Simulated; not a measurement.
# Resistivity from frozen vibrations: Ca(111) with 4 thermally displaced layers, 2x2, part 2 of 2

Aim: the resistivity of Ca at 800 K from frozen thermal displacements between perfect leads.

unnamed code; plane-wave DFT, PBE, PAW files; ballistic transport by layer matching (Landauer), zero bias; PAW set soft_1.

So far, open channels per spin nearest the Fermi level: step 2 (with 4 displaced layers) 4.11.

### 3. With 8 displaced layers

Each atom of 8 layers is moved at random, by amounts drawn from a normal law 0.2346 Å wide in each direction from the Debye model (230 K) at 800 K. A fresh draw is used; the growth of the resistance with length is what counts.

System of this step: Ca(111) with 8 thermally displaced layers, 2x2. The cell holds 56 atoms: 56 Ca. Cell: a = 7.903 Å, b = 7.903 Å, c = 45.228 Å, α = 87.5°, β = 92.5°, γ = 120.0°. It derives from Ca. Regions: lead, 24 atoms (24 Ca); scattering region, 32 atoms (32 Ca). The structure is stacked along c, and the current runs across the ab planes.

File input.yaml:

```yaml
crystal:
  lattice:
    - [7.903191072, 0.0, 0.0]
    - [-3.951595536, 6.8443642393, 0.0]
    - [-1.975797768, 1.1407273732, 45.1704994208]
  atoms:
    - { symbol: Ca, position: [0.005952381, 0.994047619, 0.0357142857] }
    - { symbol: Ca, position: [0.005952381, 0.494047619, 0.0357142857] }
    - { symbol: Ca, position: [0.505952381, 0.994047619, 0.0357142857] }
    - { symbol: Ca, position: [0.505952381, 0.494047619, 0.0357142857] }
    - { symbol: Ca, position: [0.1845238095, 0.3154761905, 0.1071428571] }
    - { symbol: Ca, position: [0.1845238095, 0.8154761905, 0.1071428571] }
    - { symbol: Ca, position: [0.6845238095, 0.3154761905, 0.1071428571] }
    - { symbol: Ca, position: [0.6845238095, 0.8154761905, 0.1071428571] }
    - { symbol: Ca, position: [0.3630952381, 0.1369047619, 0.1785714286] }
    - { symbol: Ca, position: [0.3630952381, 0.6369047619, 0.1785714286] }
    - { symbol: Ca, position: [0.8630952381, 0.1369047619, 0.1785714286] }
    - { symbol: Ca, position: [0.8630952381, 0.6369047619, 0.1785714286] }
    - { symbol: Ca, position: [0.1179952251, 0.003101324, 0.2518561252] }
    - { symbol: Ca, position: [0.0062903171, 0.4576124054, 0.2534095313] }
    - { symbol: Ca, position: [0.5105661974, 0.971504695, 0.2522325814] }
    - { symbol: Ca, position: [0.5414617329, 0.4183185225, 0.246563318] }
    - { symbol: Ca, position: [0.1887399393, 0.2381593954, 0.3304623195] }
    - { symbol: Ca, position: [0.2109314234, 0.7912617045, 0.3200856242] }
    - { symbol: Ca, position: [0.7904196219, 0.3244712094, 0.3247180124] }
    - { symbol: Ca, position: [0.6563116257, 0.7809534737, 0.3249794297] }
    - { symbol: Ca, position: [0.4195988383, 0.0784335336, 0.402320116] }
    - { symbol: Ca, position: [0.3490851766, 0.5777061208, 0.3977135083] }
    - { symbol: Ca, position: [0.9347465179, 0.1696625907, 0.3938362542] }
    - { symbol: Ca, position: [0.8725981898, 0.5891933795, 0.3871900616] }
    - { symbol: Ca, position: [0.0507609872, 0.9437243721, 0.4673041129] }
    - { symbol: Ca, position: [0.1043386539, 0.3952915744, 0.4730584249] }
    - { symbol: Ca, position: [0.5954580981, 0.9769591076, 0.4620379562] }
    - { symbol: Ca, position: [0.5607222834, 0.4302880098, 0.4696427681] }
    - { symbol: Ca, position: [0.2495358979, 0.2251386367, 0.5287483982] }
    - { symbol: Ca, position: [0.223820883, 0.7604211892, 0.5408545544] }
    - { symbol: Ca, position: [0.7334182949, 0.206466277, 0.5402486013] }
    - { symbol: Ca, position: [0.7062613689, 0.7190684741, 0.5389396637] }
    - { symbol: Ca, position: [0.3738478661, 0.0792231216, 0.6041219914] }
    - { symbol: Ca, position: [0.436645273, 0.5627064427, 0.6081925779] }
    - { symbol: Ca, position: [0.9433627578, 0.038251795, 0.6145230058] }
    - { symbol: Ca, position: [0.9715459883, 0.5933881905, 0.6131928066] }
    - { symbol: Ca, position: [0.1510058853, 0.9157715121, 0.6789640388] }
    - { symbol: Ca, position: [0.0677616971, 0.3829419731, 0.6745748034] }
    - { symbol: Ca, position: [0.5747992396, 0.896255802, 0.6756185555] }
    - { symbol: Ca, position: [0.5648831218, 0.350921838, 0.6799655053] }
    - { symbol: Ca, position: [0.3249663024, 0.2536747833, 0.7499277314] }
    - { symbol: Ca, position: [0.3476211706, 0.7554026652, 0.7559736107] }
    - { symbol: Ca, position: [0.7428054905, 0.2501545085, 0.7517638831] }
    - { symbol: Ca, position: [0.8109396201, 0.720726443, 0.7519879243] }
    - { symbol: Ca, position: [0.4702380952, 0.0297619048, 0.8214285714] }
    - { symbol: Ca, position: [0.4702380952, 0.5297619048, 0.8214285714] }
    - { symbol: Ca, position: [0.9702380952, 0.0297619048, 0.8214285714] }
    - { symbol: Ca, position: [0.9702380952, 0.5297619048, 0.8214285714] }
    - { symbol: Ca, position: [0.1488095238, 0.8511904762, 0.8928571429] }
    - { symbol: Ca, position: [0.1488095238, 0.3511904762, 0.8928571429] }
    - { symbol: Ca, position: [0.6488095238, 0.8511904762, 0.8928571429] }
    - { symbol: Ca, position: [0.6488095238, 0.3511904762, 0.8928571429] }
    - { symbol: Ca, position: [0.3273809524, 0.1726190476, 0.9642857143] }
    - { symbol: Ca, position: [0.3273809524, 0.6726190476, 0.9642857143] }
    - { symbol: Ca, position: [0.8273809524, 0.1726190476, 0.9642857143] }
    - { symbol: Ca, position: [0.8273809524, 0.6726190476, 0.9642857143] }
kpoints:
  mp_grid: { grid: [3, 3, 1] }
hamiltonian:
  xc: pbe
  pseudopotentials: { kind: paw, paw: { folder: soft_1 } }
scf:
  occupations: { method: fermi_dirac, width: 0.1 }
output:
  transmission: { leads: [[0, 4]], kmesh: [6, 6], e_range: [-0.05, 0.05], de: 0.05 }
  write_potential: true
  write_density: true
  volumetric_format: npy
```

On the command line:

```bash
$ dft run input.yaml --threads 4 --pin off --max-ram 15360MiB --backend cpu --events-out ev --progress --plain --runs-dir out
```

Numbers of over 12 decimals in the logs are rounded to 6 here.

The log of the run:

```text
[...]
Crystal: 56 atoms, lattice volume = 2443.377 Å³
Basis set: ecut = 420 eV, 47747 PW (Γ)
Bands: 336, of which v1, the nominal top of the filled ones, is band 280 counted from 1 (279 counted from 0)
Symmetry: 1 space group operations
[...]
k-points: 5 of 9 (time reversal used)
[...]
SCF iter   1: F=—  HF=-101741.439960 eV  |F-HF|=—  |Δ(HF+E_count)|=         —  Δρ=1.08e-2  dr2=4.65e1  ethr=3.10e-3  ⟨swp⟩=14.4  Hψ=9266  notcnv=0
[...]
SCF iter  11: F=-101739.708397 eV  HF=-101739.708397 eV  |F-HF|=5.44e-8  |Δ(HF+E_count)|=   3.70e-8  Δρ=5.27e-7  dr2=6.41e-8  ethr=1.79e-11  ⟨swp⟩=10.2  Hψ=4317  notcnv=0
SCF 1 converged in 11 iterations: F = -101739.708397 eV  dr2 = 6.41e-8
[...]
transmission: 138 of 1380 steps passed
transmission: 282 of 1380 steps passed
[...]
transmission: 1380 of 1380 steps passed
SCF converged after 11 iterations
Free energy (F): -101739.708397 eV
[...]
Internal energy: -101737.062249 eV  (E = F + TS)
E sigma→0 (E₀):  -101738.385323 eV
Entropy (-TS):   -2.646148 eV (-47.253 meV/atom)
Fermi energy:    4.729927 eV
[...]
--- Band table (eV; the first three rows and the last of 5) ---
  k-point 0: bands = [... 276 lower, 4.2786, 4.3035, 4.3125, 4.3197, 4.5329, 4.5490, 4.5598, 4.5679, ... 52 higher]
  k-point 1: bands = [... 276 lower, 4.7181, 4.7350, 4.7463, 4.7516, 4.7638, 4.7701, 4.7883, 4.7949, ... 52 higher]
  k-point 2: bands = [... 276 lower, 4.7356, 4.7421, 4.7497, 4.7576, 4.7723, 4.7771, 4.7882, 4.7986, ... 52 higher]
  k-point 4: bands = [... 276 lower, 4.7097, 4.7393, 4.7503, 4.7576, 4.7598, 4.7756, 4.7884, 4.7966, ... 52 higher]
--- Transmission ---
  basis      : 475 plane waves across, 69 finite elements along
  points     : 20, standing for a mesh of 6 x 6
[...]
channels       : 4.111111e0 a spin
[...]
slowest decay  : 0.0057 /Å at (0.3333, 0.3333)
  junction   : crystal 0 to crystal 0, 3.23 to 45.17 Å
    transmission   : 2.363016e0 a spin
[...]
```

It took 27 min on 4 threads of Arm Neoverse V2, shared host; peak memory 10 GiB.

This step gave:

```yaml
free_energy: -101739.7084 eV
energy_at_zero_smearing: -101738.3853 eV
fermi_energy: 4.730 eV
transmission_per_spin_nearest_the_fermi_level: 2.363
step_of_the_lead_s_potential: 4 meV
```

Per spin. The transmission, zone mean by energy, zero at the Fermi level:

```csv
energy (eV),"transmission, zone mean"
-0.0500,2.95
0.0000,2.36
0.0500,2.26
```

Over the solved energies the transmission per spin lies between 2.26 and 2.95, out of 4.17 channels of the lead on average (up to 4.44).

### 4. With 12 displaced layers

Each atom of 12 layers is moved at random, by amounts drawn from a normal law 0.2346 Å wide in each direction from the Debye model (230 K) at 800 K. A fresh draw is used; the growth of the resistance with length is what counts.

System of this step: Ca(111) with 12 thermally displaced layers, 2x2. The cell holds 72 atoms: 72 Ca. Its edges and angles: a = 7.903 Å, b = 7.903 Å, c = 58.076 Å, α = 90.0°, β = 90.0°, γ = 120.0°. It derives from Ca. Regions: lead, 24 atoms (24 Ca); scattering region, 48 atoms (48 Ca). The structure is stacked along c, and the current runs across the ab planes.

File input.yaml:

```yaml
crystal:
  lattice:
    - [7.903191072, 0.0, 0.0]
    - [-3.951595536, 6.8443642393, 0.0]
    - [0.0, 0.0, 58.0763563981]
  atoms:
    - { symbol: Ca, position: [0.0, 0.0, 0.0277777778] }
    - { symbol: Ca, position: [0.0, 0.5, 0.0277777778] }
    - { symbol: Ca, position: [0.5, 0.0, 0.0277777778] }
    - { symbol: Ca, position: [0.5, 0.5, 0.0277777778] }
    - { symbol: Ca, position: [0.1666666667, 0.3333333333, 0.0833333333] }
    - { symbol: Ca, position: [0.1666666667, 0.8333333333, 0.0833333333] }
    - { symbol: Ca, position: [0.6666666667, 0.3333333333, 0.0833333333] }
    - { symbol: Ca, position: [0.6666666667, 0.8333333333, 0.0833333333] }
    - { symbol: Ca, position: [0.3333333333, 0.1666666667, 0.1388888889] }
    - { symbol: Ca, position: [0.3333333333, 0.6666666667, 0.1388888889] }
    - { symbol: Ca, position: [0.8333333333, 0.1666666667, 0.1388888889] }
    - { symbol: Ca, position: [0.8333333333, 0.6666666667, 0.1388888889] }
    - { symbol: Ca, position: [0.0033304619, 0.9876976559, 0.18676271] }
    - { symbol: Ca, position: [0.9829923111, 0.4724507688, 0.1988078092] }
    - { symbol: Ca, position: [0.492858754, 0.0028612551, 0.1910124261] }
    - { symbol: Ca, position: [0.4846447979, 0.4996046853, 0.18844421] }
    - { symbol: Ca, position: [0.173774437, 0.3296975324, 0.2452102358] }
    - { symbol: Ca, position: [0.1042693073, 0.8509190392, 0.248797897] }
    - { symbol: Ca, position: [0.6468863667, 0.3252387449, 0.2573377297] }
    - { symbol: Ca, position: [0.6666728614, 0.8363023511, 0.2439929077] }
    - { symbol: Ca, position: [0.3979578847, 0.1981150766, 0.3098654831] }
    - { symbol: Ca, position: [0.3504583973, 0.6980865174, 0.3070540106] }
    - { symbol: Ca, position: [0.848927179, 0.1614500027, 0.2996017242] }
    - { symbol: Ca, position: [0.8307123417, 0.6003427421, 0.3045863215] }
    - { symbol: Ca, position: [0.97605599, 0.9642542532, 0.3635878474] }
    - { symbol: Ca, position: [0.9865661337, 0.4850256195, 0.3632110333] }
    - { symbol: Ca, position: [0.5096578023, 0.0476095735, 0.3625308284] }
    - { symbol: Ca, position: [0.4525982482, 0.4333571197, 0.355828388] }
    - { symbol: Ca, position: [0.1980613669, 0.3315987958, 0.4155229713] }
    - { symbol: Ca, position: [0.193463223, 0.7893684206, 0.4143008778] }
    - { symbol: Ca, position: [0.662687001, 0.3534310082, 0.4139862888] }
    - { symbol: Ca, position: [0.6209481301, 0.7783141973, 0.4196129037] }
    - { symbol: Ca, position: [0.3490988347, 0.15033807, 0.4728820407] }
    - { symbol: Ca, position: [0.2868757642, 0.6504944947, 0.4777885121] }
    - { symbol: Ca, position: [0.8769581794, 0.2458581757, 0.4690423246] }
    - { symbol: Ca, position: [0.8472081124, 0.6599653828, 0.4745078668] }
    - { symbol: Ca, position: [0.9901679406, 0.9807640116, 0.524273004] }
    - { symbol: Ca, position: [0.0896880353, 0.4973488708, 0.5196313935] }
    - { symbol: Ca, position: [0.4923671142, 0.023240927, 0.525757973] }
    - { symbol: Ca, position: [0.5575635158, 0.5343588497, 0.5271623996] }
    - { symbol: Ca, position: [0.1354285946, 0.2988921259, 0.5805057895] }
    - { symbol: Ca, position: [0.1435785637, 0.8746159974, 0.5897590349] }
    - { symbol: Ca, position: [0.6091268409, 0.2928292055, 0.5761893566] }
    - { symbol: Ca, position: [0.5848177866, 0.7268585296, 0.5787190503] }
    - { symbol: Ca, position: [0.3659073003, 0.1548181721, 0.6423410172] }
    - { symbol: Ca, position: [0.3489934418, 0.7270164345, 0.6396936382] }
    - { symbol: Ca, position: [0.8657380733, 0.2541551988, 0.6375781714] }
    - { symbol: Ca, position: [0.8005423943, 0.6735874641, 0.6387320131] }
    - { symbol: Ca, position: [0.0158579935, 0.9684094812, 0.6976951318] }
    - { symbol: Ca, position: [0.0138703252, 0.4771139197, 0.6951038754] }
    - { symbol: Ca, position: [0.5155428042, 0.0804064305, 0.6916000436] }
    - { symbol: Ca, position: [0.4682840607, 0.4634666485, 0.6930462732] }
    - { symbol: Ca, position: [0.1796508579, 0.3596505689, 0.7475339139] }
    - { symbol: Ca, position: [0.1368758182, 0.7847808302, 0.7466576745] }
    - { symbol: Ca, position: [0.766316447, 0.3690236566, 0.7468434053] }
    - { symbol: Ca, position: [0.6102469182, 0.799893627, 0.7499123789] }
    - { symbol: Ca, position: [0.3216071164, 0.1411524826, 0.8003583848] }
    - { symbol: Ca, position: [0.3832969812, 0.6821489285, 0.8040424726] }
    - { symbol: Ca, position: [0.817707864, 0.1485161391, 0.7936952786] }
    - { symbol: Ca, position: [0.8184193552, 0.629971996, 0.8015051709] }
    - { symbol: Ca, position: [0.0, 0.0, 0.8611111111] }
    - { symbol: Ca, position: [0.0, 0.5, 0.8611111111] }
    - { symbol: Ca, position: [0.5, 0.0, 0.8611111111] }
    - { symbol: Ca, position: [0.5, 0.5, 0.8611111111] }
    - { symbol: Ca, position: [0.1666666667, 0.3333333333, 0.9166666667] }
    - { symbol: Ca, position: [0.1666666667, 0.8333333333, 0.9166666667] }
    - { symbol: Ca, position: [0.6666666667, 0.3333333333, 0.9166666667] }
    - { symbol: Ca, position: [0.6666666667, 0.8333333333, 0.9166666667] }
    - { symbol: Ca, position: [0.3333333333, 0.1666666667, 0.9722222222] }
    - { symbol: Ca, position: [0.3333333333, 0.6666666667, 0.9722222222] }
    - { symbol: Ca, position: [0.8333333333, 0.1666666667, 0.9722222222] }
    - { symbol: Ca, position: [0.8333333333, 0.6666666667, 0.9722222222] }
kpoints:
  mp_grid: { grid: [3, 3, 1] }
hamiltonian:
  xc: pbe
  pseudopotentials: { kind: paw, paw: { folder: soft_1 } }
scf:
  occupations: { method: fermi_dirac, width: 0.1 }
output:
  transmission: { leads: [[0, 4]], kmesh: [6, 6], e_range: [-0.05, 0.05], de: 0.05 }
  write_potential: true
  write_density: true
  volumetric_format: npy
```

The log of the run:

```text
[...]
Crystal: 72 atoms, lattice volume = 3141.485 Å³
Basis set: ecut = 420 eV, 61353 PW (Γ)
Bands: 432, of which v1, the nominal top of the filled ones, is band 360 counted from 1 (359 counted from 0)
Symmetry: 1 space group operations
[...]
k-points: 5 of 9 (time reversal used)
[...]
SCF iter   1: F=—  HF=-130809.628919 eV  |F-HF|=—  |Δ(HF+E_count)|=         —  Δρ=1.32e-2  dr2=1.56e2  ethr=3.10e-3  ⟨swp⟩=14.0  Hψ=11904  notcnv=0
[...]
SCF iter  13: F=-130805.992296 eV  HF=-130805.992296 eV  |F-HF|=9.75e-9  |Δ(HF+E_count)|=   1.08e-9  Δρ=1.98e-7  dr2=1.17e-8  ethr=1.39e-11  ⟨swp⟩=2.0  Hψ=2520  notcnv=0
SCF 1 converged in 13 iterations: F = -130805.992296 eV  dr2 = 1.17e-8
[...]
transmission: 184 of 1840 steps passed
transmission: 368 of 1840 steps passed
[...]
transmission: 1840 of 1840 steps passed
SCF converged after 13 iterations
Free energy (F): -130805.992296 eV
[...]
Internal energy: -130802.534029 eV  (E = F + TS)
E sigma→0 (E₀):  -130804.263163 eV
Entropy (-TS):   -3.458267 eV (-48.031 meV/atom)
Fermi energy:    4.723677 eV
[...]
--- Band table (eV; the first three rows and the last of 5) ---
  k-point 0: bands = [... 356 lower, 4.3073, 4.3168, 4.3234, 4.3396, 4.5225, 4.5281, 4.5451, 4.5495, ... 68 higher]
  k-point 1: bands = [... 356 lower, 4.7262, 4.7302, 4.7487, 4.7569, 4.7646, 4.7727, 4.7772, 4.7841, ... 68 higher]
  k-point 2: bands = [... 356 lower, 4.7187, 4.7351, 4.7451, 4.7530, 4.7587, 4.7677, 4.7747, 4.7820, ... 68 higher]
  k-point 4: bands = [... 356 lower, 4.7298, 4.7390, 4.7446, 4.7512, 4.7636, 4.7682, 4.7793, 4.7894, ... 68 higher]
--- Transmission ---
  basis      : 475 plane waves across, 92 finite elements along
  points     : 20, standing for a mesh of 6 x 6
[...]
channels       : 4.111111e0 a spin
[...]
slowest decay  : 0.0047 /Å at (0.3333, 0.3333)
  junction   : crystal 0 to crystal 0, -0.00 to 54.85 Å
    transmission   : 2.161235e0 a spin
[...]
```

Run time: 32 min. Hardware: 4 threads; peak memory 8.4 GiB; 2.1 h of CPU time.

This step gave:

```
free energy                                   : -130805.9923 eV
energy at zero smearing                       : -130804.2632 eV
Fermi energy                                  : 4.724 eV
transmission per spin nearest the Fermi level : 2.161
step of the lead's potential                  : 3.2 meV
```

Per spin. Table of transmission, zone mean by energy, zero at the Fermi level:

```csv
energy (eV),"transmission, zone mean"
-0.0500,2.54
0.0000,2.16
0.0500,1.86
```

Over the solved energies the transmission per spin lies between 1.86 and 2.54, out of 4.17 channels of the lead on average (up to 4.44).

### 5. The fit

This step: plane-wave DFT, PBE, PAW files; ballistic transport by layer matching (Landauer), zero bias; resistivity from the slope of the area resistance; PAW set soft_1.

Numbers from this step:

- resistivity: 31.88 µΩ cm
- intercept: 0.2782 fΩ m²
- scatter about the fit: 0.008826 fΩ m²

Resistance, by row:

```csv
run,length (Å),T,channels N,RA (fΩ m²)
n4,12.91,2.944,4.167,0.6958
n8,25.81,2.526,4.167,1.089
n12,38.72,2.186,4.167,1.519
```

Table of area resistance by length of the displaced region:

```csv
length of the displaced region (Å),area resistance (fΩ m²)
12.9,0.696
25.8,1.09
38.7,1.52
```

The area resistance goes from 0.70 to 1.5 fΩ m² between 13 and 38.7 Å, a slope of 32 µΩ cm.

By hand from the end points: (1.519 − 0.6958) fΩ m² / (38.72 − 12.9) Å = 32 µΩ cm, since 1 fΩ m² per Å is 1000 µΩ cm.

### 6. Results

```json
{"resistivity from the slope": "31.9 µΩ cm", "area resistance over 12.9 Å": "0.696 fΩ m²", "area resistance over 25.8 Å": "1.09 fΩ m²", "area resistance over 38.7 Å": "1.52 fΩ m²"}
```

**Reading.** The slope gives 32 µΩ cm. The points scatter by 0.0088 fΩ m² about the line, with one random draw a length in a 2x2 cell, so the slope is a rough value. The mean square of the displacements drawn is 0.78, 0.99 and 1.2 of the nominal one at the three lengths; with each resistance scaled back by that, the slope is 15 µΩ cm, the value used below. Read with a model of isotropic scattering on a spherical Fermi surface and the lead's 0.60×10¹⁵ S/m², this slope means a mean free path near 89 Å; over these lengths the model's slope is 1.09 times its bulk resistivity, which would be 14 µΩ cm. Uncorrelated displacements put too much weight on short waves, which scatter strongly; with the sideways repeat of a small cell, one draw and three short lengths, the method is good to a factor of two or three.

[Logs are printed without paths, hosts, clocks, repeated set-up lines and the standing remarks that a program may print on its own settings, such as how far it seeks lower states.]

[Hosts, paths, dates, database ids (printed as entryN), source tags and the programs' standing remarks are cut or masked in the printed files.]
